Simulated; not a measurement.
```xyz
3
Lattice="3.827 0.000 0.000 -1.914 3.315 0.000 0.000 0.000 20.725" Properties=species:S:1:pos:R:3 subject="1T-PdSeTe monolayer in a perpendicular field" method="plane-wave DFT, r2SCAN-D4, built-in PAW (and 3 further levels or steps)" program="unnamed code" settings_of_one_run="cutoff 500 eV, 12×12×1 k-mesh, smearing width 0.02585 eV, 1 layers, stack 1T-PdSeTe monolayer" cost="11 runs, 4.2 min in all on 4 threads of Intel Xeon Platinum 8559C (Emerald Rapids), shared host (the runs of this entry)" notes="The program’s warnings: xc potential rough in thin density. Semilocal functionals give gaps that are too small, and excitons are not included." gap_without_field="0.500 eV" ionisation_energy_upper_face="5.66 eV" electron_affinity_upper_face="5.16 eV" step_between_the_vacuum_levels="0.882 eV" equivalent_conductor_thickness_atoms_held="5.22 Å" equivalent_conductor_thickness_atoms_relaxed="5.22 Å"
Te    1.914    1.105    9.000
Pd    0.000    0.000   10.430
Se    0.000    2.210   11.725
```

[Logs are printed without paths, hosts, clocks, repeated set-up lines and the standing remarks that a program may print on its own settings, such as how far it seeks lower states.]

[Hosts, paths, dates, database ids (printed as entryN), source tags and the programs' standing remarks are cut or masked in the printed files.]

[Maps of the electrostatic potential energy from the program leave out the sawtooth potential of an applied field or a dipole correction, so their vacuum need not be flat; planar profiles and work functions include it.]
